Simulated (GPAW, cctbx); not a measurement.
# FeRhPb: deformation density and structure factors from DFT

Aim: compute the bonding part of the density of FeRhPb, find which reflections carry it, and see how it biases an ordinary refinement.

The start was made by putting kin elements into a known structure type; the compound need not exist, or be stable, in this form. All numbers below are calculated.

## Step 1: Relax the structure

The density hangs on the geometry, so cell and atoms are relaxed first, with the symmetry held. The cutoff is set higher than for the density because stress converges slowly with plane waves.

Settings: GPAW 26.7.0, PBE, 570 eV, 5×5×3 k-points (along the axes of the calculation cell), Fermi–Dirac width 0.1 eV, spin-polarised, BFGS to 0.03 eV/Å.

```text
cell
1.0
     4.667000000    0.000000000    0.000000000
    -2.333500000    4.041740559    0.000000000
     0.000000000    0.000000000    5.769000000
Pb Rh Fe
2 2 2
Direct
0.333333333 0.666666667 0.250000000
0.666666667 0.333333333 0.750000000
0.333333333 0.666666667 0.750000000
0.666666667 0.333333333 0.250000000
0.000000000 0.000000000 0.000000000
0.000000000 0.000000000 0.500000000
```

```console
$ OMP_NUM_THREADS=1 mpirun -n 4 gpaw python run.py > gpaw.log
```

```text
BFGS:    0      -38.605057        0.834313
BFGS:    1      -38.620926        0.783514
BFGS:    2      -38.707317        0.185925
BFGS:    3      -38.709028        0.140204
BFGS:    4      -38.709996        0.147330
BFGS:    5      -38.714341        0.111481
BFGS:    6      -38.715582        0.050062
BFGS:    7      -38.715838        0.007736
cell  4.6281 4.6281 5.5812  90.00 90.00 120.00
volume 103.530 A^3, largest force 0.000 eV/A, largest stress 0.07 GPa
```

After 7 steps the volume has changed by -4.9 % and the energy by -0.111 eV; the largest stress left is 0.07 GPa. It took 4 min on 4 cores of Arm Neoverse V1 (shared host), peak memory 1.2 GiB.

Relaxed structure: P6_3/mmc (no. 194), a = 4.6281 Å, b = 4.6281 Å, c = 5.5812 Å, α = 90.00°, β = 90.00°, γ = 120.00°.

| atom | mult. | x | y | z |
| --- | --- | --- | --- | --- |
| Pb1 | 2 | 1/3 | 2/3 | 1/4 |
| Rh1 | 2 | 1/3 | 2/3 | 3/4 |
| Fe1 | 2 | 0 | 0 | 0 |

## Step 2: Density and charge transfer

X-rays see the whole electron density, so the PAW density is rebuilt with its core regions. Subtracting spherical free atoms from the same code cancels the cores and leaves the deformation density Δρ, the part due to bonding.

Settings: PBE, 450 eV, 6×6×4 k-points (along the axes of the calculation cell), Fermi–Dirac width 0.1 eV, spin-polarised; primitive cell of 6 atoms.

```console
$ OMP_NUM_THREADS=1 mpirun -n 4 gpaw python run.py > gpaw.log
```

```text
|iter:   1|       0s |  -40.322184 | +0.28 |       |  +6.0108|
|iter:   2|       3s |  -38.643998 | -1.20 | -0.92 |  +5.8888|
|iter:   3|       6s |  -38.588831 | -2.42 | -1.32 |  +5.8998|
...
|iter:  15|      42s |  -38.485372c| -6.48 | -3.88 |  +6.2382|
|iter:  16|      45s |  -38.485431c| -6.98 | -4.23c|  +6.2387|
|iter:  17|      48s |  -38.485411c| -7.80c| -4.77c|  +6.2388|
```

```text
grid (48, 48, 56)  electrons 306.000  moved by bonding 1.096 e
deformation density beyond 0.5 A of the nuclei: max 0.368, min -0.242 e/A^3
atom        x       y       z   Voronoi charge  moment
Pb1    0.3333  0.6667  0.2500      0.145      -0.02
Pb2    0.6667  0.3333  0.7500      0.145      -0.02
Rh3    0.3333  0.6667  0.7500     -0.121       0.23
Rh4    0.6667  0.3333  0.2500     -0.121       0.23
Fe5    0.0000  0.0000  0.0000     -0.024       2.86
Fe6    0.0000  0.0000  0.5000     -0.024       2.86
mean inner potential of superposed free atoms 26.894 V
total magnetic moment 6.239 muB
```

Deformation density in a plane through the shortest contact of the Pb atom at the origin, in 0.01 e/Å³ (clipped at ±99); x from -1.6 to 4.3 Å, y from 2.4 down to -2.4 Å:

```text
  .   . -16  -4   2   2   2   2   2   1   1   0  -5  -1   .   .
  .   . -14  -3   2   2   1   2   2   1   1   1  -4  -3   .   .
 -8  -8  -1   3   3   2   1   1   2   2   2   3   1  -4  -5  -5
  0   2   5   4   1   0   1   2   2   2   1   2   5   4   0  -1
  2   3   2  -4  -5  -6  -2   2   3  -1  -5  -5  -1   3   3   2
  2   1  -5  -2   .  -1  -5   2   3  -4 -16   . -14  -3   2   2
  1   0  -6   .   .   .  -5   3   4  -6   .   .   .  -6   1   2
  2   1  -5  -1   .  -1  -5   2   3  -4 -16   . -14  -3   2   2
  2   3   2  -4  -5  -6  -2   2   3  -1  -5  -5  -1   3   3   2
  0   2   5   4   1   0   1   2   2   2   1   2   5   4   0  -1
 -8  -8  -1   2   3   2   1   1   2   2   2   3   1  -4  -5  -5
  .   . -14  -3   2   2   1   2   2   1   1   1  -4  -3   .   .
  .   . -16  -4   2   2   2   2   2   1   1   0  -5  -1   .   .
```

Atoms in or within 0.15 Å of the plane: Pb (4.0, -2.3), Pb (4.0, 2.3), Pb (0.0, 0.0), Rh (2.7, 0.0), Rh (-1.3, -2.3), Rh (-1.3, 2.3) Å. Dots mark points within about 0.45 Å of a nucleus; large values next to them are atomic features.

Rh gains most (-0.12 e) and Pb loses most (+0.14 e), which isn't the order of electronegativity: valence and coordination count too, and Voronoi cells cut space at the midplane whatever the atoms' sizes. Along the shortest contact from the Pb atom at the map's origin, Pb–Rh at 2.67 Å, Δρ is +0.05 e/Å³ at the midpoint: little piles up between the atoms, as is usual in a metallic crystal, which this run finds. At the midpoints of other shortest contacts it is +0.02 (Fe–Fe, 2.79 Å), 0.00 (Pb–Fe, 3.01 Å) and +0.02 (Rh–Fe, 3.01 Å) e/Å³. Point values carry grid noise of about 0.01 e/Å³. The cell's moment is 6.24 μB; the largest inside an atomic sphere is 2.86 μB. The run needed 17 iterations, 60 s.

## Step 3: From the density to structure factors

The Fourier components of Δρ, added to those of the free atoms, give the static X-ray structure factors; the Mott–Bethe relation turns them into the Fourier components V of the potential that fast electrons feel.

```text
static structure factors of the conventional cell: F in electrons, V (Mott-Bethe) in volts
   h  k  l      d  |F| table  |F| free   |F| DFT   change   |V| free  |V| DFT  change %
   1  0  0  4.0081    70.648    70.522    70.318   -0.204     3.185    3.330      4.6
   1  0  1  3.2555    59.828    59.825    59.675   -0.150     1.999    2.070      3.5
   0  0  2  2.7906   175.535   175.459   175.301   -0.159     9.150    9.205      0.6
   1  1  0  2.3140   245.772   245.423   245.206   -0.218    14.361   14.413      0.4
   1  0  2  2.2902   141.921   141.649   141.448   -0.201     8.673    8.720      0.5
   2  0  0  2.0040    62.103    62.263    61.935   -0.328     2.265    2.323      2.6
   2  0  1  1.8861    55.240    55.267    55.417    0.150     1.389    1.365     -1.7
   1  1  2  1.7813   154.885   155.016   154.747   -0.270     6.600    6.638      0.6
   1  0  3  1.6875    53.905    53.906    54.121    0.215     1.283    1.256     -2.1
   2  0  2  1.6278   124.546   124.375   124.345   -0.030     6.408    6.411      0.1
   2  1  0  1.5149    57.154    57.276    57.131   -0.145     1.801    1.816      0.8
   2  1  1  1.4620    51.904    51.854    51.932    0.077     1.158    1.150     -0.6
   0  0  4  1.3953   201.141   201.066   201.134    0.067     9.045    9.039     -0.1
   2  0  3  1.3635    50.801    50.722    50.734    0.012     1.100    1.099     -0.1
```

The largest X-ray change is -0.33 e on 200, 0.5 % of |F|. For electrons V goes as (Z − F)/g², so a change of F counts against Z − F, which is small at low angle and wherever the atoms' terms cancel: |V| of 100 moves by +4.6 % (3.19 to 3.33 V) against -0.3 % in |F|. The tabulated Hartree–Fock atoms differ from the free DFT atoms by up to 0.35 e, so the choice of reference atom matters too.

## Step 4: How cheap can the run be?

Cutoff and k-mesh: one is changed at a time, to find what the result needs.

| run | ΔF 200 (e) | ΔF 112 (e) | ΔF 110 (e) | q(Rh) (e) | moved (e) | time |
| --- | --- | --- | --- | --- | --- | --- |
| 450 eV 6×6×4 | -0.328 | -0.270 | -0.218 | -0.121 | 1.096 | 60 s |
| 250 eV 6×6×4 | -0.326 | -0.257 | -0.246 | -0.114 | 1.283 | 33 s |
| 350 eV 6×6×4 | -0.329 | -0.268 | -0.230 | -0.120 | 1.139 | 36 s |
| 750 eV 6×6×4 | -0.329 | -0.271 | -0.217 | -0.122 | 1.098 | 1.9 min |
| 450 eV 2×2×2 | -0.343 | -0.259 | -0.192 | -0.118 | 1.193 | 19 s |
| 450 eV 3×3×2 | -0.339 | -0.257 | -0.236 | -0.125 | 1.109 | 22 s |
| 150 eV 6×6×4 (unsound) | -0.224 | -0.237 | -0.565 | -0.127 | 1.878 | 17 s |

Within 0.01 e of the base on all three: 750 eV 6×6×4. The largest error, 0.028 e, comes with 250 eV 6×6×4. The moved charge is off by up to 17 % among these runs. The run marked unsound (cutoff far too low) misses ΔF(200) by 0.104 e. Times are from shared hosts.

## Step 5: What a spherical-atom refinement makes of it

Routine crystallography fits spherical atoms. To see the bias, intensities are simulated from tabulated atoms plus the DFT change ΔF, so that bonding alone can misfit (6426 reflections of the full sphere, merged to the counts below, to 0.4 Å, 0.5 % proportional noise plus counting noise, assumed isotropic U as listed, Δρ smeared by the mean U) and refined with cctbx over different ranges.

| range | data | R1 | GooF | U Pb1 (true 0.006) | U Rh1 (true 0.0076) | U Fe1 (true 0.0093) | largest shift (Å) | Δρ max, min (e/Å³) |
| --- | --- | --- | --- | --- | --- | --- | --- | --- |
| all data | 357 | 0.0028 | 1.02 | 0.0060 | 0.0076 | 0.0093 | 0.0000 | 0.74, -0.35 |
| low resolution, d > 0.84 | 50 | 0.0016 | 1.11 | 0.0060 | 0.0077 | 0.0091 | 0.0000 | 0.09, -0.11 |
| high order, d < 0.75 | 292 | 0.0034 | 0.98 | 0.0060 | 0.0076 | 0.0093 | 0.0000 | 0.54, -0.33 |
| occupancies free, d > 0.7 | 78 | 0.0016 | 1.06 | 0.0060 | 0.0075 | 0.0095 | 0.0000 | 0.23, -0.14 |

With all data GooF is 1.02, so at this noise the bonding hardly shows; the top residual peak lies 1.40 Å from Fe and 1.40 Å from Fe, between them. No U is off by more than 3 s.u. at low resolution. Symmetry fixes every coordinate, so the shifts are zero by construction. With Pb1 held at 1 and the scale free, the other occupancies refine to Rh1 0.997(0.001) and Fe1 1.005(0.002), on sites that are all full: they absorb part of the misfit, and only ratios to the fixed site mean anything.

## Step 6: Answer

Bonding moves 1.10 e in the primitive cell of FeRhPb and changes the structure factors of the conventional cell in the table above by at most 0.33 e (200, 0.5 %). The shortest bond, Pb–Rh, has Δρ = +0.05 e/Å³ at its midpoint, with no localised bond charge. Within 0.01 e of the base on all three: 750 eV 6×6×4. The largest error, 0.028 e, comes with 250 eV 6×6×4. The moved charge is off by up to 17 % among these runs. With all data GooF is 1.02, so at this noise the bonding hardly shows. Limits: static density, frozen cores, no spin–orbit coupling; a ferromagnetic start is the only order tried, and the real ground state may be antiferromagnetic or insulating.

[Outputs are excerpts: Python notices, other lines and further rows are left out; steps that failed or that the build refused (PBEsol, TPSS) are not shown.]

[Logs are printed without paths, hosts, clocks, repeated set-up lines and the standing remarks that a program may print on its own settings, such as how far it seeks lower states.]
